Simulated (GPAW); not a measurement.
## 1T-PbCl2 monolayer in an electric field

How does 1T-PbCl2 monolayer screen a perpendicular field?

Method: GPAW, PAW setups; layer in a repeated cell with vacuum, relaxation of atoms and in-plane cell, in the first sound run; inputs show where later runs differ, in GPAW 26.7.0.

### Step 1. The structure

The cell holds 3 atoms: 2 Cl and 1 Pb. Cell: a = 3.375 Å, b = 3.375 Å, c = 20.894 Å, α = 90.0°, β = 90.0°, γ = 120.0°. Vacuum lies along c.

### Step 2. Relaxing the atoms

Forces are removed first; all later runs use this geometry.

run.py

```python
import json
import numpy as np
from ase import Atoms
from ase.filters import FrechetCellFilter
from ase.optimize import BFGS
from gpaw import GPAW, PW

slab = Atoms(
    ['Cl', 'Pb', 'Cl'],
    positions=[
        [1.68732, 0.97418, 9.00000],
        [0.00000, 0.00000, 10.44716],
        [-0.00000, 1.94835, 11.89431]],
    cell=[[3.37464, 0.0, 0.0], [-1.68732, 2.92253, 0.0], [0.0, 0.0, 20.8943]],
    pbc=[True, True, True])

slab.calc = GPAW(mode=PW(600), xc='PBE', kpts={'size': (9, 9, 1), 'gamma': True},
                 occupations={'name': 'fermi-dirac', 'width': 0.05}, nbands='200%',
                 convergence={'density': 1e-05}, maxiter=200,
                 symmetry={'tolerance': 1e-3}, txt='slab.txt')
result = {}
# The in-plane cell is free; stress needs a cell that repeats along all three vectors
path = []
opt = BFGS(FrechetCellFilter(slab, mask=[1, 1, 0, 0, 0, 1]), maxstep=0.2)
opt.attach(lambda: path.append((slab.get_potential_energy(), slab.positions.tolist(), slab.get_forces().tolist())))
result['relaxed'] = bool(opt.run(fmax=0.02, steps=45))
result['path'] = path
result['cell'] = slab.cell.tolist()
print('in-plane lattice', slab.cell.cellpar().round(4)[[0, 1, 5]])
energy = slab.get_potential_energy()
fermi = slab.calc.get_fermi_level()
v = slab.calc.get_electrostatic_potential().mean((0, 1)) - fermi
n = slab.calc.get_pseudo_density().mean((0, 1))
L = slab.cell[2, 2]
z = np.arange(len(v)) * L / len(v)
low, high = slab.positions[:, 2].min(), slab.positions[:, 2].max()
below, above = np.interp([low - 6.8, high + 6.8], z, v)
slopes = [np.interp(x, z, np.gradient(v, z)) for x in (low - 6.8, high + 6.8)]
eps = np.array([[slab.calc.get_eigenvalues(k, s) for k in range(len(slab.calc.get_ibz_k_points()))]
                for s in range(slab.calc.get_number_of_spins())]) - fermi
top, bottom = eps[eps < 0].max(), eps[eps > 0].min()
dipole = slab.get_dipole_moment()[2]
print(f'energy {energy:.4f} eV, Fermi level {fermi:.4f} eV, dipole {dipole:.5f} e A')
print(f'potential 6.8 A off the faces, from the Fermi level: lower {below:.4f} eV, upper {above:.4f} eV')
print(f'slope of the potential there: lower {slopes[0]:.5f}, upper {slopes[1]:.5f} eV/A')
print(f'nearest levels on the mesh: {top:.4f} and {bottom:.4f} eV')
print('magnetic moment', round(slab.get_magnetic_moment(), 3))
result.update(energy=energy, fermi=fermi, dipole=dipole, below=below, above=above, slopes=slopes, edges=[top, bottom],
              z=z.tolist(), v=v.tolist(), n=n.tolist(), positions=slab.positions.tolist(),
              forces=slab.get_forces(apply_constraint=False).tolist(), moments=slab.get_magnetic_moments().tolist())
json.dump(result, open('result.json', 'w'))
```

Run with:

```bash
OMP_NUM_THREADS=1 OPENBLAS_NUM_THREADS=1 python run.py
```

The log of the run:

```text
Step          Energy          fmax
BFGS:    0       -5.103892        8.278622
BFGS:    1       -7.914359        5.204711
BFGS:    2      -10.061457        2.082201
BFGS:    3      -10.476102        1.004513
BFGS:    4      -10.569894        0.495068
BFGS:    5      -10.590828        0.501627
BFGS:    6      -10.614012        0.588099
BFGS:    7      -10.659587        0.640111
BFGS:    8      -10.723196        0.579446
BFGS:    9      -10.790828        0.376781
BFGS:   10      -10.829842        0.125685
BFGS:   11      -10.832999        0.006623
in-plane lattice [  4.3858   4.3858 120.    ]
energy -10.8330 eV, Fermi level -3.9000 eV, dipole 0.00017 e A
potential 6.8 A off the faces, from the Fermi level: lower 6.2484 eV, upper 6.2480 eV
slope of the potential there: lower 0.00009, upper 0.00008 eV/A
nearest levels on the mesh: -1.0850 and 1.9488 eV
magnetic moment 0.0
```

The job ended after 13 min (1 thread of Intel Xeon Platinum 8259CL at 2.50GHz (Skylake/Cascade Lake), shared host; peak memory 0.5 GiB).

This step gave:

```
dipole along the normal                    : 1.68e-4 e·Å
levels nearest the Fermi level on the mesh : -1.085, 1.949 eV from the Fermi level
```

Table of electrostatic potential energy of an electron (without an applied field's), less the Fermi level, planar mean by z:

```csv
z (Å),"electrostatic potential energy of an electron (without an applied field's), less the Fermi level, planar mean (eV)"
0.0,6.25
0.5,6.25
1.0,6.25
1.5,6.25
2.0,6.25
2.5,6.25
3.0,6.25
3.5,6.25
4.0,6.25
4.5,6.25
5.0,6.25
5.5,6.25
6.0,6.25
6.5,6.24
7.0,6.20
7.5,6.02
8.0,5.06
8.5,0.301
9.0,-7.51
9.5,-2.02
10.0,-6.12
10.5,-11.8
11.0,-4.38
11.5,-2.77
12.0,-7.15
12.5,1.92
13.0,5.40
13.5,6.09
14.0,6.22
14.5,6.24
15.0,6.25
15.5,6.25
16.0,6.25
16.5,6.25
17.0,6.25
17.5,6.25
18.0,6.25
18.5,6.25
19.0,6.25
19.5,6.25
20.0,6.25
20.5,6.25
```

Pseudo valence density, planar mean against z:

```csv
z (Å),"pseudo valence density, planar mean (e/Å³)"
5.5,2.0e-5
6.0,1.0e-4
6.5,5.2e-4
7.0,0.00267
7.5,0.0139
8.0,0.0721
8.5,0.247
9.0,0.289
9.5,0.315
10.0,0.428
10.5,0.749
11.0,0.360
11.5,0.324
12.0,0.280
12.5,0.207
13.0,0.0529
13.5,0.0101
14.0,0.00190
14.5,3.7e-4
15.0,7.2e-5
```

The relaxation lowered the energy of the cell by 5.73 eV (energies extrapolated to zero smearing; the optimiser's log prints free energies). The largest force left on a free atom is 3.9e-4 eV/Å.

### Step 3. The slab's potential

The work function is the vacuum plateau of the electrostatic potential less the Fermi level; a dipole layer lets the two faces have plateaus of their own.

This step: GPAW, PAW setups; slab in vacuum (GPAW 26.7.0).

The cell differs from the one that the last finished run ended in (c 20.894 → 20.984 Å).

Edit run.py of step 2 so:

```diff
@@ -3,4 +3,2 @@
 from ase import Atoms
-from ase.filters import FrechetCellFilter
-from ase.optimize import BFGS
 from gpaw import GPAW, PW
@@ -10,21 +8,14 @@
     positions=[
-        [1.68732, 0.97418, 9.00000],
-        [0.00000, 0.00000, 10.44716],
-        [-0.00000, 1.94835, 11.89431]],
-    cell=[[3.37464, 0.0, 0.0], [-1.68732, 2.92253, 0.0], [0.0, 0.0, 20.8943]],
-    pbc=[True, True, True])
+        [2.19292, 1.26609, 9.00000],
+        [-0.00000, 0.00000, 10.49182],
+        [0.00000, 2.53216, 11.98363]],
+    cell=[[4.38583, -0.0, 0.0], [-2.19292, 3.79825, 0.0], [0.0, 0.0, 20.9836]],
+    pbc=[True, True, False])
 
-slab.calc = GPAW(mode=PW(600), xc='PBE', kpts={'size': (9, 9, 1), 'gamma': True},
+slab.calc = GPAW(mode=PW(400), xc='PBE', kpts={'size': (9, 9, 1), 'gamma': True},
                  occupations={'name': 'fermi-dirac', 'width': 0.05}, nbands='200%',
                  convergence={'density': 1e-05}, maxiter=200,
+                 poissonsolver={'dipolelayer': 'xy'},
                  symmetry={'tolerance': 1e-3}, txt='slab.txt')
 result = {}
-# The in-plane cell is free; stress needs a cell that repeats along all three vectors
-path = []
-opt = BFGS(FrechetCellFilter(slab, mask=[1, 1, 0, 0, 0, 1]), maxstep=0.2)
-opt.attach(lambda: path.append((slab.get_potential_energy(), slab.positions.tolist(), slab.get_forces().tolist())))
-result['relaxed'] = bool(opt.run(fmax=0.02, steps=45))
-result['path'] = path
-result['cell'] = slab.cell.tolist()
-print('in-plane lattice', slab.cell.cellpar().round(4)[[0, 1, 5]])
 energy = slab.get_potential_energy()
```

The log of the run:

```text
energy -10.6956 eV, Fermi level -3.0918 eV, dipole 0.00033 e A
potential 6.8 A off the faces, from the Fermi level: lower 5.4326 eV, upper 5.4283 eV
slope of the potential there: lower 0.00002, upper -0.00002 eV/A
nearest levels on the mesh: -1.9055 and 1.1320 eV
magnetic moment 0.0
```

It took 62 s on 1 thread; peak memory 0.24 GiB.

Numbers from this step:

```
dipole along the normal                    : 3.26e-4 e·Å
levels nearest the Fermi level on the mesh : -1.906, 1.132 eV from the Fermi level
upper work function                        : 5.428 eV
lower work function                        : 5.433 eV
upper ionisation energy                    : 7.334 eV
```

Table of electrostatic potential energy of an electron (without an applied field's), less the Fermi level, planar mean by z:

```csv
z (Å),"electrostatic potential energy of an electron (without an applied field's), less the Fermi level, planar mean (eV)"
0.0,5.43
0.5,5.43
1.0,5.43
1.5,5.43
2.0,5.43
2.5,5.43
3.0,5.43
3.5,5.43
4.0,5.43
4.5,5.43
5.0,5.43
5.5,5.43
6.0,5.43
6.5,5.42
7.0,5.39
7.5,5.24
8.0,4.40
8.5,0.203
9.0,-8.38
9.5,-3.13
10.0,-6.18
10.5,-12.8
11.0,-5.90
11.5,-3.26
12.0,-8.31
12.5,0.464
13.0,4.44
13.5,5.24
14.0,5.39
14.5,5.42
15.0,5.43
15.5,5.43
16.0,5.43
16.5,5.43
17.0,5.43
17.5,5.43
18.0,5.43
18.5,5.43
19.0,5.43
19.5,5.43
20.0,5.43
20.5,5.43
```

Table of pseudo valence density, planar mean by z:

```csv
z (Å),"pseudo valence density, planar mean (e/Å³)"
0.00,-9.3e-7
0.64,1.0e-6
1.07,1.0e-6
1.71,-9.1e-7
2.14,-9.0e-7
2.78,1.0e-6
3.43,-8.3e-7
3.85,0
4.50,1.6e-6
5.14,4.5e-6
5.57,2.0e-5
6.21,1.7e-4
6.64,6.8e-4
7.28,0.00566
7.92,0.0484
8.35,0.171
8.99,0.279
9.64,0.308
10.06,0.432
10.71,0.646
11.13,0.324
11.78,0.316
12.42,0.256
12.85,0.0953
13.49,0.0116
14.13,0.00137
14.56,3.4e-4
15.20,4.3e-5
15.63,1.1e-5
16.27,0
16.92,1.1e-6
17.34,1.0e-6
17.99,-8.7e-7
18.63,1.0e-6
19.06,1.0e-6
19.70,-9.2e-7
20.13,-9.3e-7
20.77,1.0e-6
```

The layer is gapped, so the Fermi level lies somewhere inside the gap, set by smearing and numerics, and these work functions are no property of the material; the band edges below the vacuum level are. The potential is flat to 2.1e-5 eV/Å where it is read, so the vacuum is wide enough.

### Step 4. Field on

A uniform field along the normal polarises the slab; the atoms stay fixed, so this is the electronic response alone.

Edit run.py of step 3 so:

```diff
@@ -4,2 +4,3 @@
 from gpaw import GPAW, PW
+from gpaw.external import ConstantElectricField
 
@@ -18,2 +19,3 @@
                  poissonsolver={'dipolelayer': 'xy'},
+                 external=ConstantElectricField(-0.2, [0, 0, 1]),
                  symmetry={'tolerance': 1e-3}, txt='slab.txt')
```

The log of the run:

```text
energy -10.7028 eV, Fermi level -3.2801 eV, dipole -0.07288 e A
potential 6.8 A off the faces, from the Fermi level: lower 5.2235 eV, upper 6.0152 eV
slope of the potential there: lower 0.00001, upper -0.00001 eV/A
nearest levels on the mesh: -1.7179 and 1.3182 eV
magnetic moment 0.0
```

Wall time 3.5 min (1 thread); peak memory 0.38 GiB.

This step gave:

```
dipole along the normal                                         : -0.07288 e·Å
levels nearest the Fermi level on the mesh                      : -1.718, 1.318 eV from the Fermi level
potential below the slab, the applied field's own ramp left out : 5.223 eV from the Fermi level
potential above the slab, the applied field's own ramp left out : 6.015 eV from the Fermi level
```

Table of electrostatic potential energy of an electron (without an applied field's), less the Fermi level, planar mean by z:

z (Å), electrostatic potential energy of an electron (without an applied field's), less the Fermi level, planar mean (eV) and a bar from the least value:
```
      0.0        5.6 #############################
      0.5        5.2 #############################
      1.0        5.2 #############################
      1.5        5.2 #############################
      2.0        5.2 #############################
      2.5        5.2 #############################
      3.0        5.2 #############################
      3.5        5.2 #############################
      4.0        5.2 #############################
      4.5        5.2 #############################
      5.0        5.2 #############################
      5.5        5.2 #############################
      6.0        5.2 #############################
      6.5        5.2 #############################
      7.0        5.2 #############################
      7.5        5.0 ############################
      8.0        4.2 ###########################
      8.5        0.1 ####################
      9.0       -8.4 #######
      9.5       -3.1 ###############
     10.0       -6.1 ###########
     10.5      -12.6 
     11.0       -5.6 ###########
     11.5       -2.9 ################
     12.0       -7.9 ########
     12.5        1.0 ######################
     13.0        5.0 ############################
     13.5        5.8 ##############################
     14.0        6.0 ##############################
     14.5        6.0 ##############################
     15.0        6.0 ##############################
     15.5        6.0 ##############################
     16.0        6.0 ##############################
     16.5        6.0 ##############################
     17.0        6.0 ##############################
     17.5        6.0 ##############################
     18.0        6.0 ##############################
     18.5        6.0 ##############################
     19.0        6.0 ##############################
     19.5        6.0 ##############################
     20.0        6.0 ##############################
     20.5        6.0 ##############################
```

Force by atom:

```csv
atom,x (eV/Å),y (eV/Å),z (eV/Å),size
Cl1,0.000,0.000,0.055,0.055
Pb2,0.000,0.000,-0.113,0.113
Cl3,0.000,0.000,0.059,0.059
```

The dipole is now -0.0729 e Å, against 3.3e-4 in the run without a field.

### Step 5. Field on

Edit run.py of step 4 so:

```diff
@@ -19,3 +19,3 @@
                  poissonsolver={'dipolelayer': 'xy'},
-                 external=ConstantElectricField(-0.2, [0, 0, 1]),
+                 external=ConstantElectricField(-0.1, [0, 0, 1]),
                  symmetry={'tolerance': 1e-3}, txt='slab.txt')
```

The log of the run:

```text
energy -10.6974 eV, Fermi level -3.2836 eV, dipole -0.03644 e A
potential 6.8 A off the faces, from the Fermi level: lower 5.4246 eV, upper 5.8203 eV
slope of the potential there: lower 0.00001, upper -0.00001 eV/A
nearest levels on the mesh: -1.7140 and 1.3232 eV
magnetic moment 0.0
```

The job ended after 3.3 min (1 thread; peak memory 0.38 GiB).

Numbers from this step:

```yaml
dipole_along_the_normal: -0.03644 e·Å
levels_nearest_the_fermi_level_on_the_mesh: -1.714, 1.323 eV from the Fermi level
potential_below_the_slab_the_applied_field_s_own_ramp_left_out: 5.425 eV from the Fermi level
potential_above_the_slab_the_applied_field_s_own_ramp_left_out: 5.820 eV from the Fermi level
```

Electrostatic potential energy of an electron (without an applied field's), less the Fermi level, planar mean against z:

```csv
z (Å),"electrostatic potential energy of an electron (without an applied field's), less the Fermi level, planar mean (eV)"
0.0,5.62
0.5,5.42
1.0,5.42
1.5,5.42
2.0,5.42
2.5,5.42
3.0,5.42
3.5,5.42
4.0,5.42
4.5,5.42
5.0,5.42
5.5,5.42
6.0,5.42
6.5,5.42
7.0,5.39
7.5,5.23
8.0,4.40
8.5,0.235
9.0,-8.32
9.5,-3.02
10.0,-6.03
10.5,-12.6
11.0,-5.67
11.5,-2.98
12.0,-7.99
12.5,0.816
13.0,4.82
13.5,5.63
14.0,5.78
14.5,5.81
15.0,5.82
15.5,5.82
16.0,5.82
16.5,5.82
17.0,5.82
17.5,5.82
18.0,5.82
18.5,5.82
19.0,5.82
19.5,5.82
20.0,5.82
20.5,5.82
```

Force by atom:

```csv
atom,x (eV/Å),y (eV/Å),z (eV/Å),size
Cl1,0.0000,0.0000,0.0282,0.0282
Pb2,0.0000,0.0000,-0.0558,0.0558
Cl3,0.0000,0.0000,0.0272,0.0272
```

The dipole is now -0.0364 e Å, against 3.3e-4 in the run without a field.

### Step 6. Field on

Edit run.py of step 5 so:

```diff
@@ -19,3 +19,3 @@
                  poissonsolver={'dipolelayer': 'xy'},
-                 external=ConstantElectricField(-0.1, [0, 0, 1]),
+                 external=ConstantElectricField(-0.05, [0, 0, 1]),
                  symmetry={'tolerance': 1e-3}, txt='slab.txt')
```

The log of the run:

```text
energy -10.6960 eV, Fermi level -3.2845 eV, dipole -0.01822 e A
potential 6.8 A off the faces, from the Fermi level: lower 5.5243 eV, upper 5.7222 eV
slope of the potential there: lower 0.00001, upper -0.00001 eV/A
nearest levels on the mesh: -1.7130 and 1.3244 eV
magnetic moment 0.0
```

The job ended after 3.4 min (1 thread; peak memory 0.38 GiB).

### Step 7. In a field

Edit run.py of step 6 so:

```diff
@@ -19,3 +19,3 @@
                  poissonsolver={'dipolelayer': 'xy'},
-                 external=ConstantElectricField(-0.05, [0, 0, 1]),
+                 external=ConstantElectricField(0.05, [0, 0, 1]),
                  symmetry={'tolerance': 1e-3}, txt='slab.txt')
```

The log of the run:

```text
energy -10.6960 eV, Fermi level -3.2844 eV, dipole 0.01822 e A
potential 6.8 A off the faces, from the Fermi level: lower 5.7221 eV, upper 5.5242 eV
slope of the potential there: lower 0.00001, upper -0.00001 eV/A
nearest levels on the mesh: -1.7130 and 1.3243 eV
magnetic moment 0.0
```

Run time: 3.3 min. Hardware: 1 thread; peak memory 0.38 GiB.

The electrostatic potential energy of an electron (without an applied field's), less the Fermi level, planar mean by z:

```csv
z (Å),"electrostatic potential energy of an electron (without an applied field's), less the Fermi level, planar mean (eV)"
0.0,5.62
0.5,5.72
1.0,5.72
1.5,5.72
2.0,5.72
2.5,5.72
3.0,5.72
3.5,5.72
4.0,5.72
4.5,5.72
5.0,5.72
5.5,5.72
6.0,5.72
6.5,5.71
7.0,5.68
7.5,5.52
8.0,4.68
8.5,0.473
9.0,-8.13
9.5,-2.89
10.0,-5.97
10.5,-12.6
11.0,-5.73
11.5,-3.11
12.0,-8.18
12.5,0.579
13.0,4.55
13.5,5.34
14.0,5.49
14.5,5.52
15.0,5.52
15.5,5.52
16.0,5.52
16.5,5.52
17.0,5.52
17.5,5.52
18.0,5.52
18.5,5.52
19.0,5.52
19.5,5.52
20.0,5.52
20.5,5.52
```

### Step 8. Field on

Edit run.py of step 7 so:

```diff
@@ -19,3 +19,3 @@
                  poissonsolver={'dipolelayer': 'xy'},
-                 external=ConstantElectricField(0.05, [0, 0, 1]),
+                 external=ConstantElectricField(0.1, [0, 0, 1]),
                  symmetry={'tolerance': 1e-3}, txt='slab.txt')
```

The log of the run:

```text
energy -10.6974 eV, Fermi level -3.2835 eV, dipole 0.03644 e A
potential 6.8 A off the faces, from the Fermi level: lower 5.8202 eV, upper 5.4244 eV
slope of the potential there: lower 0.00001, upper -0.00001 eV/A
nearest levels on the mesh: -1.7141 and 1.3230 eV
magnetic moment 0.0
```

It took 3.3 min on 1 thread; peak memory 0.38 GiB.

Table of electrostatic potential energy of an electron (without an applied field's), less the Fermi level, planar mean by z:

z (Å), electrostatic potential energy of an electron (without an applied field's), less the Fermi level, planar mean (eV) and a bar from the least value:
```
        0        5.6 ##############################
        1        5.8 ##############################
        2        5.8 ##############################
        3        5.8 ##############################
        4        5.8 ##############################
        5        5.8 ##############################
        6        5.8 ##############################
        7        5.8 ##############################
        8        4.8 ############################
        9       -8.1 
       10       -6.0 #####
       11       -5.8 #####
       12       -8.2 
       13        4.5 ###########################
       14        5.4 #############################
       15        5.4 #############################
       16        5.4 #############################
       17        5.4 #############################
       18        5.4 #############################
       19        5.4 #############################
       20        5.4 #############################
```

The dipole is now 0.0364 e Å, against 3.3e-4 in the run without a field.

[end of part 1 of 2]

[Logs are printed without paths, hosts, clocks, repeated set-up lines and the standing remarks that a program may print on its own settings, such as how far it seeks lower states.]

[Hosts, paths, dates, database ids (printed as entryN), source tags and the programs' standing remarks are cut or masked in the printed files.]
